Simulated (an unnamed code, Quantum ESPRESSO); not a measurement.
# Mg(0001), 4 layers against a metal electrode, part 4 of 5

Aim: potential against charge for Mg(0001), 4 layers facing a metal electrode, and the capacitance that follows.

Quantum ESPRESSO 7.5; plane-wave DFT, PBE, GBRV ultrasoft pseudopotentials; geometry by the unnamed code with PAW datasets.

So far. Step 8 (SCF with pw.x: charge 0.0535 e): The electrode's potential over the Fermi level goes from 6.021 to 8.332 eV, the far face's from 3.780 to 3.779 eV. Step 8 (SCF with pw.x: charge 0.0535 e): Gauss's law asks for a slope of 180.95 q/A = 1.085 eV/Å in the gap; the run gives 1.083.

**10. Self-consistent run: constant Fermi level -5.0 eV**

GC-SCF turns the question round: the Fermi level is set (gcscf_mu, against the electrode) and the charge is found.

mu0.in reads:

```
&control
  prefix = 'mu0'
  outdir = './out'
  pseudo_dir = './pseudo'
  calculation = 'scf'
  tprnfor = .true.
/
&system
  ibrav = 0
  nat = 4
  ntyp = 1
  ecutwfc = 40
  ecutrho = 200
  occupations = 'smearing'
  smearing = 'mv'
  degauss = 0.02
  assume_isolated = 'esm'
  esm_bc = 'bc3'
  lgcscf = .true.
  gcscf_mu = -5.0
  gcscf_conv_thr = 0.001
/
&electrons
  conv_thr = 1e-09
  mixing_beta = 0.2
  electron_maxstep = 160
  mixing_mode = 'TF'
  diagonalization = 'rmm-davidson'
  diago_rmm_conv = .false.
  diago_full_acc = .true.
/
ATOMIC_SPECIES
  Mg  24.3050  mg_pbe_v1.4.uspp.F.UPF
CELL_PARAMETERS angstrom
  3.20999999997226 0.00000000000000 0.00000000000000
  1.60499999998613 2.77994154612402 0.00000000000000
  0.00000000000000 0.00000000000000 22.81956000000000
ATOMIC_POSITIONS crystal
  Mg  0.666666666667 0.666666666667 -0.106588783306
  Mg  0.000000000000 0.000000000000 0.007634277994
  Mg  0.666666666667 0.666666666667 0.122238698035
  Mg  0.000000000000 0.000000000000 0.238054946545
K_POINTS automatic
  12 12 1 0 0 0
```

On the command line:

```
OMP_NUM_THREADS=1 mpirun -n 4 pw.x -nk 4 -in mu0.in > mu0.out
```

Output:

```text
[banner, memory and clock lines left out]
Program PWSCF v.7.5 starts
[citation notice left out]

[...]
Message from routine iosys:
[...]
Message from routine setup:
[...]
bravais-lattice index     =            0
     lattice parameter (alat)  =       6.0660  a.u.
     unit-cell volume          =    1374.1830 (a.u.)^3
     number of atoms/cell      =            4
     number of atomic types    =            1
     number of electrons       =        40.00
     number of Kohn-Sham states=           24
     kinetic-energy cutoff     =      40.0000  Ry
     charge density cutoff     =     200.0000  Ry
     scf convergence threshold =      1.0E-09
     mixing beta               =       0.2000
     number of iterations used =            8  TF        mixing
     Exchange-correlation=  SLA  PW   PBX  PBC
                           (   1   4   3   4   0   0   0)

     Effective Screening Medium Method
     Boundary Conditions: Vacuum-Slab-Metal
     total charge in unit cell        =   0.0000
     grid points for fit at edges     =        4

     >>>>> Grand-Canonical SCF is activated <<<<<
     Initial Total Charge  =     0.000000 e
     Target Fermi Energy   =    -5.000000 eV
     Thr. of Fermi Energy  =     0.001000 eV
     Wave-shift of Kerker  =     0.400000 bohr^-1
     Wave-shift of Hartree =     1.500000 bohr^-1
     Mixing Rate of Fermi  =     0.050000

[...]
PseudoPot. # 1 for Mg read from file:
     ./pseudo/mg_pbe_v1.4.uspp.F.UPF
     Pseudo is Ultrasoft, Zval = 10.0
     Generated by new atomic code, or converted to UPF format
     Using radial grid of  821 points,  7 beta functions with:
                l(1) =   0
                l(2) =   0
                l(3) =   0
                l(4) =   1
                l(5) =   1
                l(6) =   2
                l(7) =   2
     Q(r) pseudized with  8 coefficients,  rinner =    1.200   1.200   1.200
                                                       1.200   1.200

     atomic species   valence    mass     pseudopotential
     Mg               10.00    24.30500     Mg( 1.00)

      6 Sym. Ops. (no inversion) found

[...]
number of k points=    19  Marzari-Vanderbilt smearing, width (Ry)=  0.0200
[...]
Dense  grid:    65781 G-vectors     FFT dimensions: (  27,  27, 200)

     Smooth grid:    46985 G-vectors     FFT dimensions: (  25,  25, 180)

     Initial potential from superposition of free atoms

     starting charge      38.7991, renormalised to      40.0000

     negative rho (up, down):  5.616E-04 0.000E+00
     Starting wfcs are   20 randomized atomic wfcs +    4 random wfcs

     Self-consistent Calculation

     iteration #  1     ecut=    40.00 Ry     beta= 0.20
     Davidson diagonalization with overlap
     ethr =  1.00E-05,  avg # of iterations = 78.7

     negative rho (up, down):  4.965E-04 0.000E+00

     total energy              =    -501.46496030 Ry
     estimated scf accuracy    <       0.35005903 Ry

     total charge of GC-SCF    =       0.00537465 e
     the Fermi energy          =      -3.09779159 eV
                        (error :       1.90220841 eV)

     iteration #  2     ecut=    40.00 Ry     beta= 0.20
[...]
negative rho (up, down):  6.965E-04 0.000E+00

[...]
total energy              =    -501.20928014 Ry
     estimated scf accuracy    <       0.20283294 Ry

     total charge of GC-SCF    =       0.01557860 e
     the Fermi energy          =      -3.97712547 eV
                        (error :       1.02287453 eV)

     iteration #  3     ecut=    40.00 Ry     beta= 0.20
     RMM-DIIS diagonalization
     c_bands:  1 eigenvalues not converged
[...]
negative rho (up, down):  6.673E-04 0.000E+00

[...]
total energy              =    -501.25692345 Ry
     estimated scf accuracy    <       0.02015006 Ry

     total charge of GC-SCF    =       0.01669561 e
     the Fermi energy          =      -4.67472123 eV
                        (error :       0.32527877 eV)

     iteration #  4     ecut=    40.00 Ry     beta= 0.20
     RMM-DIIS diagonalization
[...]
negative rho (up, down):  1.040E-03 0.000E+00

[...]
total energy              =    -501.24832810 Ry
     estimated scf accuracy    <       0.01360852 Ry

     total charge of GC-SCF    =       0.01543097 e
     the Fermi energy          =      -5.13331152 eV
                        (error :       0.13331152 eV)

     iteration #  5     ecut=    40.00 Ry     beta= 0.20
[...]
negative rho (up, down):  1.187E-03 0.000E+00

[...]
total energy              =    -501.24857188 Ry
     estimated scf accuracy    <       0.00068774 Ry

     total charge of GC-SCF    =       0.01588142 e
     the Fermi energy          =      -4.96131376 eV
                        (error :       0.03868624 eV)

     iteration #  6     ecut=    40.00 Ry     beta= 0.20
     RMM-DIIS diagonalization
     c_bands:  1 eigenvalues not converged
     c_bands:  1 eigenvalues not converged
     c_bands:  1 eigenvalues not converged
[...]
negative rho (up, down):  1.177E-03 0.000E+00

[...]
total energy              =    -501.24903563 Ry
     estimated scf accuracy    <       0.00018531 Ry

     total charge of GC-SCF    =       0.01593493 e
     the Fermi energy          =      -4.97319068 eV
                        (error :       0.02680932 eV)

[...]
iteration # 20     ecut=    40.00 Ry     beta= 0.20
[...]
c_bands:  1 eigenvalues not converged
     c_bands:  1 eigenvalues not converged
[...]
negative rho (up, down):  1.652E-04 0.000E+00

[...]
total energy              =    -501.24963494 Ry
     estimated scf accuracy    <          4.6E-09 Ry

     total charge of GC-SCF    =       0.01478696 e
     the Fermi energy          =      -5.00050840 eV
                        (error :       0.00050840 eV)

     iteration # 21     ecut=    40.00 Ry     beta= 0.20
     RMM-DIIS diagonalization
     c_bands:  1 eigenvalues not converged
     c_bands:  1 eigenvalues not converged
     c_bands:  1 eigenvalues not converged
     c_bands:  1 eigenvalues not converged
[...]
negative rho (up, down):  1.299E-04 0.000E+00

[...]
total energy              =    -501.24963564 Ry
     estimated scf accuracy    <          2.5E-09 Ry

     total charge of GC-SCF    =       0.01478259 e
     the Fermi energy          =      -5.00035619 eV
                        (error :       0.00035619 eV)

     iteration # 22     ecut=    40.00 Ry     beta= 0.20
     RMM-DIIS diagonalization
     c_bands:  1 eigenvalues not converged
     c_bands:  1 eigenvalues not converged
     c_bands:  1 eigenvalues not converged
     c_bands:  1 eigenvalues not converged
[...]
negative rho (up, down):  9.008E-05 0.000E+00

[...]
total energy              =    -501.24962817 Ry
     estimated scf accuracy    <          1.4E-09 Ry

     total charge of GC-SCF    =       0.01477341 e
     the Fermi energy          =      -5.00028529 eV
                        (error :       0.00028529 eV)

     iteration # 23     ecut=    40.00 Ry     beta= 0.20
     RMM-DIIS diagonalization
     c_bands:  1 eigenvalues not converged
     c_bands:  1 eigenvalues not converged
     c_bands:  1 eigenvalues not converged
     c_bands:  1 eigenvalues not converged
[...]
negative rho (up, down):  3.548E-05 0.000E+00

[...]
End of self-consistent calculation

          k = 0.0000 0.0000 0.0000 (  5775 PWs)   bands (ev):

   -81.2325 -81.2134 -80.9677 -80.9528 -48.0224 -48.0030 -47.9777 -47.9777
   -47.9593 -47.9593 -47.7469 -47.7261 -47.7227 -47.7227 -47.7079 -47.7079
   -11.5443 -10.7718  -9.4965  -7.7458  -5.9748  -3.7692  -2.1048  -1.0782

          k = 0.0000 0.0962 0.0000 (  5833 PWs)   bands (ev):

   -81.2323 -81.2133 -80.9675 -80.9527 -48.0223 -48.0028 -47.9792 -47.9781
   -47.9607 -47.9596 -47.7466 -47.7265 -47.7238 -47.7231 -47.7093 -47.7082
   -11.4087 -10.6371  -9.3629  -7.6128  -5.8487  -3.6420  -1.9755  -0.9481

[...]
the Fermi energy is    -5.0001 ev

!    total energy              =    -501.24959877 Ry
     estimated scf accuracy    <          6.1E-10 Ry

!    total charge of GC-SCF    =       0.01475981 e
     smearing contrib. (-TS)   =      -0.00105711 Ry
     internal energy E=F+TS    =    -501.24854165 Ry

     The total energy is F=E-TS. E is the sum of the following terms:
     one-electron contribution =  -20008.14411074 Ry
     hartree contribution      =    9979.59982693 Ry
     xc contribution           =     -67.38926121 Ry
     ewald contribution        =    9594.69042749 Ry
     pot.stat. contrib. (-muN) =      -0.00542413 Ry

     convergence has been achieved in  23 iterations

     Forces acting on atoms (cartesian axes, Ry/au):

     atom    1 type  1   force =     0.00000000    0.00000000   -0.00178847
     atom    2 type  1   force =     0.00000000    0.00000000    0.00172038
     atom    3 type  1   force =     0.00000000    0.00000000   -0.00032003
     atom    4 type  1   force =     0.00000000    0.00000000    0.00025508

     Total force =     0.002515     Total SCF correction =     0.000337
     SCF correction compared to forces is large: reduce conv_thr to get better values

[...]
```

Read from the output:

| Quantity | Value |
| --- | --- |
| Fermi energy | -5.000 eV |
| charge found by GC-SCF | 0.01476 e |
| vacuum line at the lower end of the cell, over the Fermi level | 3.778 eV |
| slope of the potential above | 0.2991 eV/Å |
| vacuum line at the upper end of the cell, over the Fermi level | 5.000 eV |

Electrostatic potential energy of an electron; zero at the Fermi level. The potential energy, planar mean by z:

```csv
z (Å),"potential energy, planar mean (eV)"
-11.0,3.78
-10.5,3.78
-10.0,3.78
-9.5,3.78
-9.0,3.78
-8.5,3.78
-8.0,3.78
-7.5,3.78
-7.0,3.78
-6.5,3.77
-6.0,3.76
-5.5,3.74
-5.0,3.65
-4.5,3.39
-4.0,2.67
-3.5,0.723
-3.0,-3.88
-2.5,-10.8
-2.0,-5.90
-1.5,-0.185
-1.0,0.826
-0.5,-2.31
0.0,-9.81
0.5,-7.64
1.0,-0.883
1.5,1.01
2.0,-1.20
2.5,-8.22
3.0,-9.35
3.5,-1.91
4.0,0.990
4.5,-0.163
5.0,-5.86
5.5,-10.8
6.0,-3.87
6.5,0.759
7.0,2.69
7.5,3.51
8.0,3.88
8.5,4.10
9.0,4.27
9.5,4.43
10.0,4.58
10.5,4.73
11.0,4.88
```

Gauss's law asks for a slope of 180.95 q/A = 0.299 eV/Å in the gap; the run gives 0.299.

**11. Self-consistent run: constant Fermi level -3.0 eV**

mu1.in, as its differences from the input of step 10:

```diff
@@ -1,3 +1,3 @@
 &control
-  prefix = 'mu0'
+  prefix = 'mu1'
   outdir = './out'
@@ -19,3 +19,3 @@
   lgcscf = .true.
-  gcscf_mu = -5.0
+  gcscf_mu = -3.0
   gcscf_conv_thr = 0.001
```

On the command line:

```
OMP_NUM_THREADS=1 mpirun -n 4 pw.x -nk 4 -in mu1.in > mu1.out
```

Output:

```text
[banner, memory and clock lines left out]
Program PWSCF v.7.5 starts
[...]
Message from routine iosys:
[...]
Message from routine setup:
[...]
number of electrons       =        40.00
     number of Kohn-Sham states=           24
     kinetic-energy cutoff     =      40.0000  Ry
     charge density cutoff     =     200.0000  Ry
[...]
number of k points=    19  Marzari-Vanderbilt smearing, width (Ry)=  0.0200
[...]
Dense  grid:    65781 G-vectors     FFT dimensions: (  27,  27, 200)
[...]
negative rho (up, down):  5.616E-04 0.000E+00
     Starting wfcs are   20 randomized atomic wfcs +    4 random wfcs
[...]
negative rho (up, down):  5.090E-04 0.000E+00
[...]
estimated scf accuracy    <       0.34907901 Ry
[...]
the Fermi energy          =      -2.99779159 eV
[...]
negative rho (up, down):  8.935E-04 0.000E+00
[...]
estimated scf accuracy    <       0.20518085 Ry
[...]
the Fermi energy          =      -3.02935915 eV
[...]
negative rho (up, down):  1.582E-03 0.000E+00
[...]
estimated scf accuracy    <       0.01772877 Ry
[...]
the Fermi energy          =      -3.13958165 eV
[...]
negative rho (up, down):  1.948E-03 0.000E+00
[...]
estimated scf accuracy    <       0.01347850 Ry
[...]
the Fermi energy          =      -3.12589977 eV
[...]
negative rho (up, down):  2.123E-03 0.000E+00
[...]
estimated scf accuracy    <       0.00225194 Ry
[...]
the Fermi energy          =      -3.12560706 eV
[...]
negative rho (up, down):  2.240E-03 0.000E+00
[...]
estimated scf accuracy    <       0.00009400 Ry
[...]
the Fermi energy          =      -3.06124795 eV
[...]
negative rho (up, down):  2.359E-03 0.000E+00
[...]
estimated scf accuracy    <       0.00002606 Ry
[...]
the Fermi energy          =      -3.03763663 eV
[...]
negative rho (up, down):  2.264E-03 0.000E+00
[...]
estimated scf accuracy    <       0.00015383 Ry
[...]
the Fermi energy          =      -3.03483455 eV
[...]
negative rho (up, down):  2.144E-03 0.000E+00
[...]
estimated scf accuracy    <       0.00000704 Ry
[...]
the Fermi energy          =      -3.04873031 eV
[...]
negative rho (up, down):  2.029E-03 0.000E+00
[...]
estimated scf accuracy    <       0.00000389 Ry
[...]
the Fermi energy          =      -3.03163903 eV
[...]
negative rho (up, down):  1.756E-03 0.000E+00
[...]
estimated scf accuracy    <       0.00000484 Ry
[...]
the Fermi energy          =      -3.01837527 eV
[...]
negative rho (up, down):  1.620E-03 0.000E+00
[...]
estimated scf accuracy    <       0.00000061 Ry
[...]
the Fermi energy          =      -3.01947571 eV
[...]
negative rho (up, down):  1.219E-03 0.000E+00
[...]
estimated scf accuracy    <       0.00000044 Ry
[...]
the Fermi energy          =      -3.01874683 eV
[...]
negative rho (up, down):  1.105E-03 0.000E+00
[...]
estimated scf accuracy    <       0.00000014 Ry
[...]
the Fermi energy          =      -3.00988025 eV
[...]
negative rho (up, down):  8.638E-04 0.000E+00
[...]
estimated scf accuracy    <       0.00000008 Ry
[...]
the Fermi energy          =      -3.00745781 eV
[...]
negative rho (up, down):  6.231E-04 0.000E+00
[...]
estimated scf accuracy    <       0.00000005 Ry
[...]
the Fermi energy          =      -3.00458043 eV
[...]
negative rho (up, down):  5.780E-04 0.000E+00
[...]
estimated scf accuracy    <       0.00000003 Ry
[...]
the Fermi energy          =      -3.00245277 eV
[...]
negative rho (up, down):  4.985E-04 0.000E+00
[...]
estimated scf accuracy    <       0.00000002 Ry
[...]
the Fermi energy          =      -3.00241972 eV
[...]
negative rho (up, down):  3.016E-04 0.000E+00
[...]
estimated scf accuracy    <       0.00000002 Ry
[...]
the Fermi energy          =      -3.00191369 eV
[...]
negative rho (up, down):  2.527E-04 0.000E+00
[...]
estimated scf accuracy    <       0.00000001 Ry
[...]
the Fermi energy          =      -3.00081039 eV
[...]
negative rho (up, down):  1.456E-04 0.000E+00
[...]
estimated scf accuracy    <          6.1E-09 Ry
[...]
the Fermi energy          =      -3.00009712 eV
[...]
negative rho (up, down):  1.037E-04 0.000E+00
[...]
estimated scf accuracy    <          2.5E-09 Ry
[...]
the Fermi energy          =      -2.99948157 eV
[...]
negative rho (up, down):  6.419E-05 0.000E+00
[...]
estimated scf accuracy    <          1.5E-09 Ry
[...]
the Fermi energy          =      -2.99939282 eV
[...]
negative rho (up, down):  2.930E-05 0.000E+00
[...]
the Fermi energy is    -3.0000 ev
!    total energy              =    -501.24943148 Ry
     estimated scf accuracy    <          8.4E-10 Ry
!    total charge of GC-SCF    =      -0.00957675 e
     smearing contrib. (-TS)   =      -0.00099112 Ry
     internal energy E=F+TS    =    -501.24844036 Ry
[...]
one-electron contribution =  -20014.02869560 Ry
     hartree contribution      =    9985.48501719 Ry
     xc contribution           =     -67.39730108 Ry
     ewald contribution        =    9594.69042749 Ry
[...]
convergence has been achieved in  24 iterations
[...]
Total force =     0.002584     Total SCF correction =     0.000650
[...]
```

Read from the output:

| Item | Value |
| --- | --- |
| Fermi energy | -3 eV |
| charge found by GC-SCF | -0.009577 e |
| vacuum line at the lower end of the cell, over the Fermi level | 3.777 eV |
| slope of the potential above | -0.1932 eV/Å |
| vacuum line at the upper end of the cell, over the Fermi level | 3.001 eV |

Gauss's law asks for a slope of 180.95 q/A = -0.194 eV/Å in the gap; the run gives -0.193.

[end of part 4 of 5]

[Logs are printed without paths, hosts, clocks, repeated set-up lines and the standing remarks that a program may print on its own settings, such as how far it seeks lower states.]

[Hosts, paths, dates, database ids (printed as entryN), source tags and the programs' standing remarks are cut or masked in the printed files.]

[Maps of the electrostatic potential energy from the unnamed code leave out the sawtooth potential of an applied field or a dipole correction, so their vacuum need not be flat; planar profiles and work functions include it.]
